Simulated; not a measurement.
## WO2 monolayer (2H): optical mode 2 E' against strain, fitted and tested on a withheld row

System: WO2 monolayer (2H), 1 W and 2 O in the cell. From the study “WO2 monolayer (2H): modes against biaxial strain in the plane of the sheet”.

Method: DFT LDA, scalar-relativistic, plane waves, PAW; PAW set soft_1. Settings shared by all rows: cutoff 420 eV, 12×12×1 k-mesh. These are harmonic frequencies at zero temperature: anharmonic shifts, linewidths and thermal expansion are left out. Spin-orbit coupling is left out, which can matter for the heavy elements here. The starting cell was built on a prototype and not taken from a measurement. The PAW files were made for PBE; the program adapts parts of them to the functional of the run, but their partial waves stay those of PBE, an approximation that was not tested in this session. Only the zone centre was solved, so an instability at another wavevector cannot show here. In a sheet the LO-TO splitting vanishes at the zone centre, so no such term is missing here.

Optical modes are counted from below at rest and tracked from member to member by their patterns, and modes that stay within 0.3 cm⁻¹ of each other stand once; labels, where given, are those at rest; the cell is clamped and the atoms are relaxed.

The table, with one value held back:

```tsv
strain (%)	optical mode 2 E' (cm⁻¹)
-3	546.7
-2	535.4
-1	523.4
0	?
1	496.9
2	482.6
3	467.7
4	452.2
5	436.2
```

Fit the rows given and predict the optical mode 2 E' at strain = 0 %.

**Law.** A mode that keeps its pattern shifts smoothly with strain, linearly at first; a cubic holds the slope and its change. In symbols, ω = c0 + c1 x + c2 x² + c3 x³, x in %, with optical mode 2 E' in cm⁻¹.

**Fit.** Least squares on 8 rows gives c0 = 510.499, c1 = -13.245, c2 = -0.36775 and c3 = 0.0089154.

```tsv
strain (%)	computed	fit	computed − fit
-3	546.7	546.68	0.02
-2	535.4	535.45	-0.05
-1	523.4	523.37	0.03
1	496.9	496.90	0.00
2	482.6	482.61	-0.01
3	467.7	467.69	0.01
4	452.2	452.21	-0.01
5	436.2	436.19	0.01
```

At zero strain the mode shifts by -13.2 cm⁻¹, or -2.59 %, for each percent of strain.

**Prediction.** At strain = 0 % the law predicts 510.50 cm⁻¹. The computed value is 510.5 cm⁻¹, within one unit of its last digit of the prediction. The row lies between fitted rows, so this is an interpolation. The miss is of the size of the rounding of the printed values.

Measured cost of this study's runs, whether or not they are used above (LDA, WO2, 3 atoms, k-mesh 12×12×1, cutoff 420 eV), all on 4 threads of Arm Neoverse V2, shared host:

| run | runs | wall time |
| --- | --- | --- |
| cell relaxation | 2 | 7.7 to 13 s each |
| DFPT phonons | 9 | 22 to 24 s each |
| relaxation of atoms | 8 | 5.4 to 7.1 s each |

[Logs are printed without paths, hosts, clocks, repeated set-up lines and the standing remarks that a program may print on its own settings, such as how far it seeks lower states.]

[Hosts, paths, dates, database ids (printed as entryN), source tags and the programs' standing remarks are cut or masked in the printed files.]
